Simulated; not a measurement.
# W(100) / 3 × (3 Nb(100), 3 W(100)) / W(100): do interface resistances add?, part 2 of 2

Aim: resistance against the number of bilayers, first W(100) / 3 × (3 Nb(100), 3 W(100)) / W(100).

unnamed code; plane-wave DFT, PBE, PAW files; ballistic transport by layer matching (Landauer), zero bias; PAW set soft_1.

So far. Step 2 (With 3 films): The lead's potential steps by 3.3 meV from period to period, small in itself. The program estimates the junction's conductance to 12 % from the k-mesh, 0.2 % from the leads' distance from neutral and 3.6 % from their steps.

## 3. With 4 films, bilayers 4

The stack now holds 4 films; the k-mesh follows the cell, and the energies span -0.27 to 0.27 eV.

System of this step: W(100) / 4 × (3 Nb(100), 3 W(100)) / W(100). The cell holds 32 atoms: 20 W and 12 Nb. Its edges and angles: a = 3.165 Å, b = 3.165 Å, c = 53.299 Å, α = 90.0°, β = 90.0°, γ = 90.0°. It derives from W and Nb. Regions: lead, 11 atoms (11 W); films, 21 atoms (12 Nb and 9 W). The structure is stacked along c, and the current runs across the ab planes.

input.yaml reads:

```yaml
crystal:
  lattice:
    - [3.1648, 0.0, 0.0]
    - [0.0, 3.1648, 0.0]
    - [0.0, 0.0, 53.2993749927]
  atoms:
    - { symbol: W, position: [0.0, 0.0, 0.0148444517] }
    - { symbol: W, position: [0.5, 0.5, 0.0445333552] }
    - { symbol: W, position: [0.0, 0.0, 0.0742222587] }
    - { symbol: W, position: [0.5, 0.5, 0.1039111622] }
    - { symbol: W, position: [0.0, 0.0, 0.1336000657] }
    - { symbol: Nb, position: [0.5, 0.5, 0.1653704312] }
    - { symbol: Nb, position: [0.0, 0.0, 0.1992222587] }
    - { symbol: Nb, position: [0.5, 0.5, 0.2330740862] }
    - { symbol: W, position: [0.0, 0.0, 0.2648444517] }
    - { symbol: W, position: [0.5, 0.5, 0.2945333552] }
    - { symbol: W, position: [0.0, 0.0, 0.3242222587] }
    - { symbol: Nb, position: [0.5, 0.5, 0.3559926242] }
    - { symbol: Nb, position: [0.0, 0.0, 0.3898444517] }
    - { symbol: Nb, position: [0.5, 0.5, 0.4236962793] }
    - { symbol: W, position: [0.0, 0.0, 0.4554666448] }
    - { symbol: W, position: [0.5, 0.5, 0.4851555483] }
    - { symbol: W, position: [0.0, 0.0, 0.5148444517] }
    - { symbol: Nb, position: [0.5, 0.5, 0.5466148172] }
    - { symbol: Nb, position: [0.0, 0.0, 0.5804666448] }
    - { symbol: Nb, position: [0.5, 0.5, 0.6143184723] }
    - { symbol: W, position: [0.0, 0.0, 0.6460888378] }
    - { symbol: W, position: [0.5, 0.5, 0.6757777413] }
    - { symbol: W, position: [0.0, 0.0, 0.7054666448] }
    - { symbol: Nb, position: [0.5, 0.5, 0.7372370103] }
    - { symbol: Nb, position: [0.0, 0.0, 0.7710888378] }
    - { symbol: Nb, position: [0.5, 0.5, 0.8049406653] }
    - { symbol: W, position: [0.0, 0.0, 0.8367110308] }
    - { symbol: W, position: [0.5, 0.5, 0.8663999343] }
    - { symbol: W, position: [0.0, 0.0, 0.8960888378] }
    - { symbol: W, position: [0.5, 0.5, 0.9257777413] }
    - { symbol: W, position: [0.0, 0.0, 0.9554666448] }
    - { symbol: W, position: [0.5, 0.5, 0.9851555483] }
kpoints:
  mp_grid: { grid: [12, 12, 1] }
hamiltonian:
  xc: pbe
  pseudopotentials: { kind: paw, paw: { folder: soft_1 } }
scf:
  occupations: { method: fermi_dirac, width: 0.1 }
output:
  transmission:
    leads: [[0, 1]]
    kmesh: [24, 24]
    e_range: [-0.27, 0.27]
    de: 0.036
  write_potential: true
  write_density: true
  volumetric_format: npy
```

Launch:

```
dft run input.yaml --threads 4 --pin off --max-ram 8192MiB --backend cpu --events-out ev --progress --plain --runs-dir out
```

Numbers of over 12 decimals in the logs are rounded to 6 here.

What it wrote:

```text
[...]
Crystal: 32 atoms, lattice volume = 533.844 Å³
Basis set: ecut = 420 eV, 10523 PW (Γ)
Bands: 262, of which v1, the nominal top of the filled ones, is band 218 counted from 1 (217 counted from 0)
Symmetry: 16 space group operations
[...]
k-points: 28 of 144
[...]
--- Transmission ---
  basis      : 89 plane waves across, 87 finite elements along
  points     : 91, standing for a mesh of 24 x 24
[...]
filled         : 31.6 meV under the level at which it is neutral
    channels       : 1.246528e0 a spin
[...]
slowest decay  : 0.0201 /Å at (0.2917, 0.2500)
  junction   : crystal 0 to crystal 0, -0.70 to 51.02 Å
    transmission   : 3.548060e-1 a spin
[...]
resistance     : 2.5583e-3 Ω µm² beyond half of each lead's own
[key lines of the parts left out:]
SCF converged after 12 iterations
Free energy (F): -262346.742312 eV
Fermi energy:    20.412163 eV
```

The job ended after 1.8 min (4 threads of AMD EPYC 9B45 (Zen 5), shared host; peak memory 4.4 GiB).

Numbers from this step:

* free energy: -262346.7423 eV
* energy at zero smearing: -262346.4250 eV
* Fermi energy: 20.41 eV
* ballistic conductance of the lead: 9.44e14 S/m²
* estimated errors of the lead's conductance: 0, 6.7, 2.6 % (band edges, k-mesh, distance from neutral)
* lead conductance per cell: 1.221 G₀
* conductance of the junction: 2.76e14 S/m²
* junction conductance per cell: 0.3574 G₀
* estimated errors of the junction's conductance: 0, 0, 15.3, 4.6, 0.7 % (energy step, band edges, k-mesh, leads' steps, distance from neutral)
* area resistance that the stack adds (contact term taken off, spin by spin): 2.558 fΩ m²

Per spin. Table of transmission, zone mean by energy, zero at the Fermi level:

```tsv
energy (eV)	transmission, zone mean
-0.270	0.376
-0.234	0.371
-0.198	0.373
-0.162	0.336
-0.126	0.360
-0.090	0.383
-0.054	0.360
-0.018	0.344
0.018	0.355
0.054	0.368
0.090	0.346
0.126	0.375
0.162	0.367
0.198	0.383
0.234	0.366
0.270	0.390
```

The conductance of the junction is 2.8e14 S/m², 9.5 % under the 3.1e14 S/m² of the last finished run, within the error estimates, leads' steps apart, of 12 and 15 %.

## 4. With 5 films, bilayers 5

The stack now holds 5 films; the k-mesh follows the cell, and the energies span -0.27 to 0.27 eV.

System of this step: W(100) / 5 × (3 Nb(100), 3 W(100)) / W(100). The cell holds 38 atoms: 23 W and 15 Nb. Its edges and angles: a = 3.165 Å, b = 3.165 Å, c = 63.459 Å, α = 90.0°, β = 90.0°, γ = 90.0°. It derives from W and Nb. Regions: lead, 11 atoms (11 W); films, 27 atoms (15 Nb and 12 W). The structure is stacked along c, and the current runs across the ab planes.

input.yaml reads:

```yaml
crystal:
  lattice:
    - [3.1648, 0.0, 0.0]
    - [0.0, 3.1648, 0.0]
    - [0.0, 0.0, 63.4594187408]
  atoms:
    - { symbol: W, position: [0.0, 0.0, 0.0124678104] }
    - { symbol: W, position: [0.5, 0.5, 0.0374034312] }
    - { symbol: W, position: [0.0, 0.0, 0.0623390519] }
    - { symbol: W, position: [0.5, 0.5, 0.0872746727] }
    - { symbol: W, position: [0.0, 0.0, 0.1122102935] }
    - { symbol: Nb, position: [0.5, 0.5, 0.1388941279] }
    - { symbol: Nb, position: [0.0, 0.0, 0.1673261761] }
    - { symbol: Nb, position: [0.5, 0.5, 0.1957582242] }
    - { symbol: W, position: [0.0, 0.0, 0.2224420587] }
    - { symbol: W, position: [0.5, 0.5, 0.2473776795] }
    - { symbol: W, position: [0.0, 0.0, 0.2723133002] }
    - { symbol: Nb, position: [0.5, 0.5, 0.2989971347] }
    - { symbol: Nb, position: [0.0, 0.0, 0.3274291828] }
    - { symbol: Nb, position: [0.5, 0.5, 0.355861231] }
    - { symbol: W, position: [0.0, 0.0, 0.3825450655] }
    - { symbol: W, position: [0.5, 0.5, 0.4074806862] }
    - { symbol: W, position: [0.0, 0.0, 0.432416307] }
    - { symbol: Nb, position: [0.5, 0.5, 0.4591001415] }
    - { symbol: Nb, position: [0.0, 0.0, 0.4875321896] }
    - { symbol: Nb, position: [0.5, 0.5, 0.5159642378] }
    - { symbol: W, position: [0.0, 0.0, 0.5426480722] }
    - { symbol: W, position: [0.5, 0.5, 0.567583693] }
    - { symbol: W, position: [0.0, 0.0, 0.5925193138] }
    - { symbol: Nb, position: [0.5, 0.5, 0.6192031482] }
    - { symbol: Nb, position: [0.0, 0.0, 0.6476351964] }
    - { symbol: Nb, position: [0.5, 0.5, 0.6760672445] }
    - { symbol: W, position: [0.0, 0.0, 0.702751079] }
    - { symbol: W, position: [0.5, 0.5, 0.7276866998] }
    - { symbol: W, position: [0.0, 0.0, 0.7526223205] }
    - { symbol: Nb, position: [0.5, 0.5, 0.779306155] }
    - { symbol: Nb, position: [0.0, 0.0, 0.8077382032] }
    - { symbol: Nb, position: [0.5, 0.5, 0.8361702513] }
    - { symbol: W, position: [0.0, 0.0, 0.8628540858] }
    - { symbol: W, position: [0.5, 0.5, 0.8877897065] }
    - { symbol: W, position: [0.0, 0.0, 0.9127253273] }
    - { symbol: W, position: [0.5, 0.5, 0.9376609481] }
    - { symbol: W, position: [0.0, 0.0, 0.9625965688] }
    - { symbol: W, position: [0.5, 0.5, 0.9875321896] }
kpoints:
  mp_grid: { grid: [12, 12, 1] }
hamiltonian:
  xc: pbe
  pseudopotentials: { kind: paw, paw: { folder: soft_1 } }
scf:
  occupations: { method: fermi_dirac, width: 0.1 }
output:
  transmission:
    leads: [[0, 1]]
    kmesh: [24, 24]
    e_range: [-0.27, 0.27]
    de: 0.036
  write_potential: true
  write_density: true
  volumetric_format: npy
```

What it wrote:

```text
[...]
Crystal: 38 atoms, lattice volume = 635.607 Å³
Basis set: ecut = 420 eV, 12525 PW (Γ)
Bands: 311, of which v1, the nominal top of the filled ones, is band 259 counted from 1 (258 counted from 0)
Symmetry: 16 space group operations
[...]
k-points: 28 of 144
[...]
--- Transmission ---
  basis      : 89 plane waves across, 102 finite elements along
  points     : 91, standing for a mesh of 24 x 24
[...]
filled         : 33.3 meV under the level at which it is neutral
    channels       : 1.232639e0 a spin
[...]
slowest decay  : 0.0211 /Å at (0.2917, 0.2500)
  junction   : crystal 0 to crystal 0, -0.70 to 61.18 Å
    transmission   : 3.338800e-1 a spin
[...]
resistance     : 2.6947e-3 Ω µm² beyond half of each lead's own
[key lines of the parts left out:]
SCF converged after 12 iterations
Free energy (F): -307161.561973 eV
Fermi energy:    20.309089 eV
```

The job ended after 2.5 min (4 threads; peak memory 6 GiB).

This step gave:

```
free energy                                                                : -307161.5620 eV
energy at zero smearing                                                    : -307161.1775 eV
Fermi energy                                                               : 20.31 eV
ballistic conductance of the lead                                          : 9.43e14 S/m²
estimated errors of the lead's conductance                                 : 0, 6.7, 2.7 % (band edges, k-mesh, distance from neutral)
lead conductance per cell                                                  : 1.219 G₀
conductance of the junction                                                : 2.66e14 S/m²
junction conductance per cell                                              : 0.3443 G₀
estimated errors of the junction's conductance                             : 0, 0.1, 16.8, 6, 0.4 % (energy step, band edges, k-mesh, leads' steps, distance from neutral)
area resistance that the stack adds (contact term taken off, spin by spin) : 2.695 fΩ m²
```

Per spin. Transmission, zone mean against energy, zero at the Fermi level:

```tsv
energy (eV)	transmission, zone mean
-0.270	0.382
-0.234	0.354
-0.198	0.350
-0.162	0.325
-0.126	0.315
-0.090	0.322
-0.054	0.370
-0.018	0.349
0.018	0.334
0.054	0.339
0.090	0.364
0.126	0.363
0.162	0.365
0.198	0.379
0.234	0.386
0.270	0.347
```

The conductance of the junction is 2.7e14 S/m², 3.7 % under the 2.8e14 S/m² of the last finished run, within the error estimates, leads' steps apart, of 15 and 17 %.

## 5. All levels side by side

Times are for 4 threads of AMD EPYC 9B45 (Zen 5), shared host. Results by setting:

```tsv
no.	bilayers	area resistance that the stack adds (contact term taken off, spin by spin) (fΩ m²)	conductance of the junction (S/m²)	time	memory (GiB)
1	3	2.216	3.05e14	2.4 min	3.0
2	4	2.558	2.76e14	1.8 min	4.4
3	5	2.695	2.66e14	2.5 min	6.0
```

## 6. With 4 films

A repeat with a deliberate mistake in the input, to see how the program answers it.

This step: plane-wave DFT, PBE, PAW files; ballistic transport by layer matching (Landauer), zero bias; changed: scf.occupations = {"method": "methfessel_paxton", "width": 5.0}, scf.max_iter = 80; PAW set soft_1.

System of this step: W(100) / 4 × (3 Nb(100), 3 W(100)) / W(100). The cell holds 32 atoms: 20 W and 12 Nb. Its edges and angles: a = 3.165 Å, b = 3.165 Å, c = 53.299 Å, α = 90.0°, β = 90.0°, γ = 90.0°. It derives from W and Nb. Regions: lead, 11 atoms (11 W); films, 21 atoms (12 Nb and 9 W). The structure is stacked along c, and the current runs across the ab planes.

input.yaml reads:

```yaml
crystal:
  lattice:
    - [3.1648, 0.0, 0.0]
    - [0.0, 3.1648, 0.0]
    - [0.0, 0.0, 53.2993749927]
  atoms:
    - { symbol: W, position: [0.0, 0.0, 0.0148444517] }
    - { symbol: W, position: [0.5, 0.5, 0.0445333552] }
    - { symbol: W, position: [0.0, 0.0, 0.0742222587] }
    - { symbol: W, position: [0.5, 0.5, 0.1039111622] }
    - { symbol: W, position: [0.0, 0.0, 0.1336000657] }
    - { symbol: Nb, position: [0.5, 0.5, 0.1653704312] }
    - { symbol: Nb, position: [0.0, 0.0, 0.1992222587] }
    - { symbol: Nb, position: [0.5, 0.5, 0.2330740862] }
    - { symbol: W, position: [0.0, 0.0, 0.2648444517] }
    - { symbol: W, position: [0.5, 0.5, 0.2945333552] }
    - { symbol: W, position: [0.0, 0.0, 0.3242222587] }
    - { symbol: Nb, position: [0.5, 0.5, 0.3559926242] }
    - { symbol: Nb, position: [0.0, 0.0, 0.3898444517] }
    - { symbol: Nb, position: [0.5, 0.5, 0.4236962793] }
    - { symbol: W, position: [0.0, 0.0, 0.4554666448] }
    - { symbol: W, position: [0.5, 0.5, 0.4851555483] }
    - { symbol: W, position: [0.0, 0.0, 0.5148444517] }
    - { symbol: Nb, position: [0.5, 0.5, 0.5466148172] }
    - { symbol: Nb, position: [0.0, 0.0, 0.5804666448] }
    - { symbol: Nb, position: [0.5, 0.5, 0.6143184723] }
    - { symbol: W, position: [0.0, 0.0, 0.6460888378] }
    - { symbol: W, position: [0.5, 0.5, 0.6757777413] }
    - { symbol: W, position: [0.0, 0.0, 0.7054666448] }
    - { symbol: Nb, position: [0.5, 0.5, 0.7372370103] }
    - { symbol: Nb, position: [0.0, 0.0, 0.7710888378] }
    - { symbol: Nb, position: [0.5, 0.5, 0.8049406653] }
    - { symbol: W, position: [0.0, 0.0, 0.8367110308] }
    - { symbol: W, position: [0.5, 0.5, 0.8663999343] }
    - { symbol: W, position: [0.0, 0.0, 0.8960888378] }
    - { symbol: W, position: [0.5, 0.5, 0.9257777413] }
    - { symbol: W, position: [0.0, 0.0, 0.9554666448] }
    - { symbol: W, position: [0.5, 0.5, 0.9851555483] }
kpoints:
  mp_grid: { grid: [12, 12, 1] }
hamiltonian:
  xc: pbe
  pseudopotentials: { kind: paw, paw: { folder: soft_1 } }
scf:
  occupations: { method: methfessel_paxton, width: 5.0 }
  max_iter: 80
output:
  transmission:
    leads: [[0, 1]]
    kmesh: [24, 24]
    e_range: [-0.27, 0.27]
    de: 0.036
  write_potential: true
  write_density: true
  volumetric_format: npy
```

What it wrote:

```text
band count auto-derived: 485 (N_el = 436.0; filled up to band 218; 262 by the electrons, moments and atoms)
[...]
Crystal: 32 atoms, lattice volume = 533.844 Å³
Basis set: ecut = 420 eV, 10523 PW (Γ)
Bands: 485, of which v1, the nominal top of the filled ones, is band 218 counted from 1 (217 counted from 0)
Symmetry: 16 space group operations
[...]
k-points: 28 of 144
[...]
SCF iter   1: F=—  HF=-262469.753742 eV  |F-HF|=—  |Δ(HF+E_count)|=         —  Δρ=1.92e-1  dr2=4.05e3  ethr=3.10e-3  ⟨swp⟩=8.4  Hψ=73986  notcnv=0
[...]
SCF iter  10: F=-262350.580624 eV  HF=-262350.580624 eV  |F-HF|=2.33e-10  |Δ(HF+E_count)|=   1.25e-8  S|Δr|=    0.00e0  Δρ=1.49e-7  dr2=2.53e-10  ethr=2.29e-11  ⟨swp⟩=1.0  Hψ=27808  notcnv=0
SCF 1 converged in 10 iterations: F = -262350.580624 eV  dr2 = 2.53e-10
[...]
transmission: 784 of 7826 steps passed
transmission: 1566 of 7826 steps passed
[...]
transmission: 7826 of 7826 steps passed
SCF converged after 10 iterations
Stability not checked: this state was not tested for a lower state beside it, because cold or Methfessel-Paxton smearing, or corrected tetrahedra, fill the levels in a way that the test cannot read (fill_not_monotonic; see scf.lower_state_search)
Free energy (F): -262350.580624 eV
[...]
Internal energy: -262292.265608 eV  (E = F + TS)
E sigma→0 (E₀):  -262336.001870 eV
Entropy (-TS):   -58.315016 eV (-1822.344 meV/atom)
Fermi energy:    20.750156 eV
[...]
--- Band table (eV; the first three rows and the last of 28) ---
  k-point 0: bands = [... 214 lower, 20.5006, 20.6490, 20.6490, 20.6784, 20.6784, 20.7471, 20.9838, 20.9838, ... 263 higher]
  k-point 1: bands = [... 214 lower, 20.6097, 20.6169, 20.7626, 20.9096, 20.9361, 20.9708, 20.9760, 20.9927, ... 263 higher]
  k-point 2: bands = [... 214 lower, 20.7732, 20.7737, 21.0207, 21.1024, 21.1411, 21.1452, 21.1566, 21.1795, ... 263 higher]
  k-point 27: bands = [... 214 lower, 21.2621, 21.2621, 21.8964, 21.8964, 22.1029, 22.1029, 22.2743, 22.2743, ... 263 higher]
--- Transmission ---
  basis      : 89 plane waves across, 86 finite elements along
  points     : 91, standing for a mesh of 24 x 24
[...]
filled         : 113.8 meV under the level at which it is neutral
    channels       : 1.142361e0 a spin
[...]
slowest decay  : 0.0258 /Å at (0.3333, 0.1250)
  junction   : crystal 0 to crystal 0, -0.70 to 51.02 Å
    transmission   : 5.276592e-1 a spin
[...]
resistance     : 1.3635e-3 Ω µm² beyond half of each lead's own
```

The job ended after 2.1 min (4 threads; peak memory 6.6 GiB).

Residual by cycle:

cycle, log10 residual and a bar from the least value:
```
        1        3.6 ##############################
        2        3.2 #############################
        3        1.7 ##########################
        4        0.4 #######################
        5       -0.7 ####################
        6       -2.6 ################
        7       -4.8 ###########
        8       -6.1 ########
        9       -6.5 #######
       10       -9.6
```

The run finished. A setting was moved off its sound value on purpose, so it serves as a test and not as the result.

The fault put into the input: a smearing of electronvolts (scf.occupations).

The two runs compared:

```tsv
quantity	this run	sound run	difference
free energy (eV)	-262350.58	-262346.74	-3.84
energy at zero smearing (eV)	-262336.00	-262346.42	10.4
Fermi energy (eV)	20.750	20.412	0.338
step of the lead's potential (meV)	0	3.3	-3.3
ballistic conductance of the lead (S/m²)	8.922e14	9.444e14	-5.2e13
lead conductance per cell (G₀)	1.1533	1.2208	-0.0675
conductance of the junction (S/m²)	4.025e14	2.765e14	1.3e14
junction conductance per cell (G₀)	0.52032	0.35741	0.163
area resistance that the stack adds (contact term taken off, spin by spin) (fΩ m²)	1.3635	2.5583	-1.19
```

The two runs differ clearly in the step of the lead's potential: 0 meV against 3.3 meV.

## 7. Results

| Item | Value |
| --- | --- |
| area resistance, 3 films | 2.22 fΩ m² |
| area resistance, 4 films | 2.56 fΩ m² |
| area resistance, 5 films | 2.69 fΩ m² |

In words: The stack adds 2.2 fΩ m² with 3 films and 2.7 fΩ m² with 5. From 4 films on no step exceeds the two runs' error estimates together, so further interfaces add little that these runs resolve. Atoms sit on ideal sites and aren't relaxed. Spin-orbit coupling is left out, which matters for W. The program's error estimates for the conductances, leads' steps apart, run from 12 to 17 %. Nb(100) is compressed by 4.3 % in plane to fit W(100), at its own atomic volume.

[Logs are printed without paths, hosts, clocks, repeated set-up lines and the standing remarks that a program may print on its own settings, such as how far it seeks lower states.]

[Hosts, paths, dates, database ids (printed as entryN), source tags and the programs' standing remarks are cut or masked in the printed files.]
